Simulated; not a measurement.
## Band extrema and thermoelectric coefficients of SiGe ([001] superlattice of 5 + 5 atomic layers, cell built by hand)

Aim: where do the bands of SiGe ([001] superlattice of 5 + 5 atomic layers, cell built by hand) have their extrema, how heavy are electrons and holes, and what Seebeck coefficient follows?

Program: an electronic-structure code. Level of theory: DFT r2SCAN, scalar-relativistic, plane waves, PAW; PAW set soft_1. Results are calculated unless marked as measured.

The structure was built from a prototype and need not be the compound's stable phase.

## (1) The starting structure

The structure is tetragonal, space group I-4m2 (No. 119). Conventional cell: a = 3.920 Å, b = 3.920 Å, c = 27.700 Å, α = 90.00°, β = 90.00°, γ = 90.00°. Nearest to Si lie 2 Si at 2.40 Å and 2 Ge at 2.40 Å. Nearest to Si lie 4 Si at 2.40 Å. Si has 4 Si at 2.40 Å nearest. Nearest to Ge lie 2 Ge at 2.40 Å and 2 Si at 2.40 Å. Ge has 4 Ge at 2.40 Å nearest. Nearest to Ge lie 4 Ge at 2.40 Å. Farther neighbours are not listed.

## (2) A first look on a coarse mesh

A coarse mesh with broad smearing shows cheaply whether there is a gap and how far the cell is from rest. The later settings follow from it.

File input.yaml:

```yaml
crystal:
  lattice:
    - [-1.96, 1.96, 13.85]
    - [1.96, -1.96, 13.85]
    - [1.96, 1.96, -13.85]
  atoms:
    - { symbol: Si, position: [0.9, 0.9, 0.0] }
    - { symbol: Si, position: [0.45, 0.95, 0.5] }
    - { symbol: Si, position: [0.5, 0.5, 0.0] }
    - { symbol: Si, position: [0.05, 0.55, 0.5] }
    - { symbol: Si, position: [0.1, 0.1, 0.0] }
    - { symbol: Ge, position: [0.65, 0.15, 0.5] }
    - { symbol: Ge, position: [0.7, 0.7, 0.0] }
    - { symbol: Ge, position: [0.25, 0.75, 0.5] }
    - { symbol: Ge, position: [0.3, 0.3, 0.0] }
    - { symbol: Ge, position: [0.85, 0.35, 0.5] }
kpoints:
  mp_grid: { grid: [6, 6, 6] }
hamiltonian:
  xc: r2scan
  pseudopotentials: { kind: paw, paw: { folder: soft_1 } }
scf:
  occupations: { method: gaussian, width: 0.1 }
output:
  forces: true
  stress: true
  eigenvalues: true
```

On the command line:

```
dft run input.yaml --threads 4 --pin off --max-ram 10240MiB --backend cpu --events-out ev --progress --plain --runs-dir out
```

Numbers of over 12 decimals in the logs are rounded to 6 here.

Log:

```text
basis.fft_grid_basis auto: the FFT boxes are laid along the combinations [[1, 0, 1], [0, 1, 1], [0, 0, 1]] of the cell's own vectors, 3.920, 3.920 and 14.125 Å long. The dense box has 30×30×108 points. Along the cell's own vectors, as sized, it would have 108×108×108, 12.96 times as many. Of the 8 symmetry operations that the crystal satisfies within crystal.symmetry.tolerance (time reversal apart; of a slab, those t [...]
Engine: dft, aarch64-unknown-linux-gnu
Pseudopotentials: kind: paw
Pseudopotential: Si, paw, valence charge 4, recommended cutoff 500 eV (meta_gga), soft_1/Si.paw
Pseudopotential: Ge, paw, valence charge 14, recommended cutoff 500 eV (meta_gga), soft_1/Ge.paw
Functional definition: r2SCAN
  parameter k0 = 0.174
  parameter k1 = 0.065
  parameter a1 = 4.9479
  exchange = r2scan_x(k0 = k0, k1 = k1, a1 = a1)
  correlation = r2scan_c
Crystal: 10 atoms, lattice volume = 212.825 Å³
Basis set: ecut = 500 eV, 5371 PW (Γ), FFT grids on a1+a3, a2+a3, a3, exchange–correlation on 120×120×432 points (64 copies of the dense FFT grid, shifted against one another)
Bands: 55, of which v1, the nominal top of the filled ones, is band 45 counted from 1 (44 counted from 0)
Symmetry: 8 space group operations
Space group: I-4m2 (ITA 119), of the structure as read, at distance tolerance 6.0e-5 Å
k-points: 30 of 216 (time reversal used)
Non-local potential: Si, projectors of the file, l = 0: 2, l = 1: 2, l = 2: 1
Non-local potential: Ge, projectors of the file, l = 0: 2, l = 1: 2, l = 2: 3, l = 3: 1
PAW form: soft (Blöchl's): semilocal exchange-correlation on the pseudo side does not see the compensation charge
PAW frozen core: Si, regenerated for the run's functional (the file was generated under x = pbe(κ = 0.804, μ = 0.219515), c = pbe(β = 0.066725))
PAW frozen core: Ge, regenerated for the run's functional (the file was generated under x = pbe(κ = 0.804, μ = 0.219515), c = pbe(β = 0.066725))
PAW one-centre angular grid: Si, 302 points (default); XC on 160 Gauss nodes
PAW one-centre angular grid: Ge, 590 points (default); XC on 160 Gauss nodes
Initial density: superposition of atomic densities (chi_scale 0.1, normalization cell, long waves kept (reshape's long-wave potential 0.66 eV rms))
Initial wavefunctions: pseudopotential atomic-orbital guess
Functional: x = r2scan, c = r2scan; τ floored in thin density (d = 2e-4 eV/Å³)
SCF iter   1: F=—  HF=-24709.880557 eV  |F-HF|=—  |Δ(HF+E_count)|=         —  Δρ=4.24e-2  dr2=6.95e0  dr2_τ=4.49e-2  ethr=3.10e-3  ⟨swp⟩=8.1  Hψ=7238  notcnv=0
preconditioner: auto → Kerker (q_TF=auto, 2.364 Å⁻¹)  [metal: Δε(μ)=0.080 eV  Ē_g=8.574 eV  σ=0.100 eV  W_gap=0.42  n_scr=54 (ndim 8)  ℏωp=16.1 eV  f_vac=0.000  D(μ)=0.94/eV (n_scr^D=2)]
SCF iter   2: F=—  HF=-24709.862283 eV  |F-HF|=—  |Δ(HF+E_count)|=   1.83e-2  Δρ=2.81e-2  dr2=4.30e0  dr2_τ=4.07e-3  ethr=3.10e-3  ⟨swp⟩=1.9  Hψ=2020  notcnv=0  defer=78
preconditioner: auto → Resta (q_TF=auto, 2.364 Å⁻¹)  ε∞=4.5  [insulator: Δε(μ)=0.145 eV  Ē_g=8.563 eV  σ=0.100 eV  W_gap=0.68  n_scr=54 (ndim 8)  ℏωp=16.1 eV  f_vac=0.000  D(μ)=0.30/eV (n_scr^D=2)  ε∞_Penn≈4.5]
SCF iter   3: F=—  HF=-24709.673159 eV  |F-HF|=—  |Δ(HF+E_count)|=   1.89e-1  Δρ=6.16e-3  dr2=1.80e-1  dr2_τ=1.29e-3  ethr=3.10e-3  ⟨swp⟩=4.0  Hψ=3114  notcnv=0  defer=82
automatic band count: iteration 3 solves 54 bands in place of 55: the levels show a gap, and the empty bands left out lie too high to hold charge; the band table lists the bands solved (type scf.n_extra_bands for more)
SCF iter   4: F=—  HF=-24709.659387 eV  |F-HF|=—  |Δ(HF+E_count)|=   1.38e-2  Δρ=2.97e-3  dr2=2.51e-2  dr2_τ=1.42e-4  ethr=2.00e-4  ⟨swp⟩=2.7  Hψ=3207  notcnv=0  defer=95
SCF iter   5: F=—  HF=-24709.665147 eV  |F-HF|=—  |Δ(HF+E_count)|=   5.76e-3  Δρ=1.16e-3  dr2=5.99e-3  dr2_τ=5.41e-5  ethr=2.79e-5  ⟨swp⟩=2.1  Hψ=2759  notcnv=0  defer=65
automatic band count: iteration 5 solves 53 bands in place of 54: the levels show a gap, and the empty bands left out lie too high to hold charge; the band table lists the bands solved (type scf.n_extra_bands for more)
SCF iter   6: F=—  HF=-24709.661940 eV  |F-HF|=—  |Δ(HF+E_count)|=   3.21e-3  Δρ=2.81e-4  dr2=2.17e-4  dr2_τ=1.88e-6  ethr=6.66e-6  ⟨swp⟩=2.0  Hψ=2875  notcnv=0  defer=65
SCF iter   7: F=—  HF=-24709.662015 eV  |F-HF|=—  |Δ(HF+E_count)|=   7.49e-5  Δρ=6.13e-5  dr2=1.52e-5  dr2_τ=1.22e-7  ethr=2.42e-7  ⟨swp⟩=2.0  Hψ=2875  notcnv=0  defer=65
SCF iter   8: F=—  HF=-24709.662042 eV  |F-HF|=—  |Δ(HF+E_count)|=   2.73e-5  Δρ=1.89e-5  dr2=1.09e-6  dr2_τ=1.17e-8  ethr=1.69e-8  ⟨swp⟩=2.0  Hψ=2899  notcnv=0  defer=65
SCF iter   9: F=—  HF=-24709.662041 eV  |F-HF|=—  |Δ(HF+E_count)|=   7.86e-7  Δρ=6.84e-6  dr2=1.11e-7  dr2_τ=9.80e-10  ethr=1.21e-9  ⟨swp⟩=2.0  Hψ=2875  notcnv=0  defer=65
SCF iter  10: F=-24709.662041 eV  HF=-24709.662041 eV  |F-HF|=3.76e-9  |Δ(HF+E_count)|=   4.28e-8  Δρ=1.53e-6  dr2=8.67e-9  dr2_τ=8.36e-11  ethr=1.11e-10  ⟨swp⟩=11.6  Hψ=6531  notcnv=0
SCF 1 converged in 10 iterations: F = -24709.662041 eV  dr2 = 8.67e-9
  greatest PAW one-centre occupation: 0.998 electrons in one spin orbital (limit 2), on the Ge atom at site 6 (counted from 0), in its partial waves of l = 2
SCF converged after 10 iterations
Free energy (F): -24709.662041 eV
Harris-Foulkes:  -24709.662041 eV  (|F-HF|=3.76e-9)
Internal energy: -24709.662041 eV  (E = F + TS)
E sigma→0 (E₀):  -24709.662041 eV
Fermi energy:    7.723749 eV
--- Per-component energies (eV) ---
  E_band       = -816.075665
  E_kinetic    = 666.345290
  E_local      = -20050.888641  (includes V_loc(G=0)·N_el)
  E_nonlocal   = 1203.057613
  E_hartree    = 9729.494573
  E_xc         = -592.992732
  E_vxc        = -595.756612  (∫ρ·V_xc dr)
  E_paw        = -12724.816286  (= ΣΔE_a)
  E_vpaw       = -1525.490682  (= ΣTr[D̂ρ^β])
  E_aug_tail   = 0.000049  (compensation charges beyond the density's cutoff)
  E_vtau       = 27.674387  (kinetic-family band-sum trace: ∫τ·v_τ [+ j·A + Jᵃ·Aᵃ] dr)
  E_ewald      = -2934.050939
  E_core_change = -5.810969  (= ΣΔE_core)
  E_smearing   = -0.000000  (= −TS)
  E_closure    = 0.000000  (closes the sum)
  Σ components = -24709.662041   (vs F -24709.662041, Δ=0.00e0)
--- Forces (eV/Å), atoms counted from 1 ---
  atom   1  Si    -0.00000000     0.00000000     0.45945125
  atom   2  Si     0.00000000     0.00000000    -0.00161975
  atom   3  Si    -0.00000000     0.00000000     0.00000000
  atom   4  Si     0.00000000     0.00000000     0.00161975
  atom   5  Si    -0.00000000    -0.00000000    -0.45945125
  atom   6  Ge     0.00000000    -0.00000000    -0.52908370
  atom   7  Ge    -0.00000000     0.00000000    -0.00385902
  atom   8  Ge     0.00000000     0.00000000     0.00000000
  atom   9  Ge    -0.00000000     0.00000000     0.00385902
  atom  10  Ge     0.00000000     0.00000000     0.52908370
  max |Σ_I F_I| component: 1.11e-16 eV/Å
--- Stress (GPa, compression-positive) ---
        0.576576       0.000000      -0.000000
        0.000000       0.576576       0.000000
       -0.000000       0.000000       0.365283
  P = ⅓ Tr σ = 0.5061 GPa (5.061 kbar)
--- Band table (eV; the first three rows and the last of 30) ---
  k-point 0: bands = [... 41 lower, 5.7109, 7.3552, 7.3614, 7.3614, 8.0808, 8.1010, 8.9022, 8.9382, ... 4 higher]
  k-point 1: bands = [... 41 lower, 6.0231, 6.0357, 6.4587, 6.4640, 9.1717, 10.1743, 10.1846, 10.2267, ... 4 higher]
  k-point 2: bands = [... 41 lower, 4.6842, 4.6850, 4.9410, 4.9427, 8.2357, 9.1869, 9.1994, 9.6123, ... 4 higher]
  k-point 29: bands = [... 41 lower, 6.5982, 6.5982, 6.8250, 6.8250, 8.1959, 8.2082, 8.4297, 8.4752, ... 4 higher]
```

Elapsed: 19 s, on 4 threads of Arm Neoverse V2, shared host; peak memory 0.98 GiB.

Numbers from this step:

* free energy: -24709.6620 eV
* pressure: 0.5061 GPa
* energy per atom: -2470.9662 eV
* volume per atom: 21.28 Å³/atom
* VBM k: 0, 0, 0
* CBM k: 0, 0, 0
* gap on the ground-state mesh: 0.7194 eV
* direct gap on the ground-state mesh: 0.7194 eV

Force by atom:

```csv
atom,x (eV/Å),y (eV/Å),z (eV/Å),size
Si1,0.000,0.000,0.459,0.459
Si2,0.000,0.000,-0.002,0.002
Si3,0.000,0.000,0.000,0.000
Si4,0.000,0.000,0.002,0.002
Si5,0.000,0.000,-0.459,0.459
Ge6,0.000,0.000,-0.529,0.529
Ge7,0.000,0.000,-0.004,0.004
Ge8,0.000,0.000,0.000,0.000
Ge9,0.000,0.000,0.004,0.004
Ge10,0.000,0.000,0.529,0.529
```

The cell starts near rest (0.5 GPa), and the mesh shows a gap of 0.72 eV.

(Part 1 of 4 ends here.)

[Launcher and loader lines and one remark on files are left out of these logs.]

[Logs are printed without paths, hosts, clocks, repeated set-up lines and the standing remarks that a program may print on its own settings, such as how far it seeks lower states.]

[Hosts, paths, dates, database ids (printed as entryN), source tags and the programs' standing remarks are cut or masked in the printed files.]
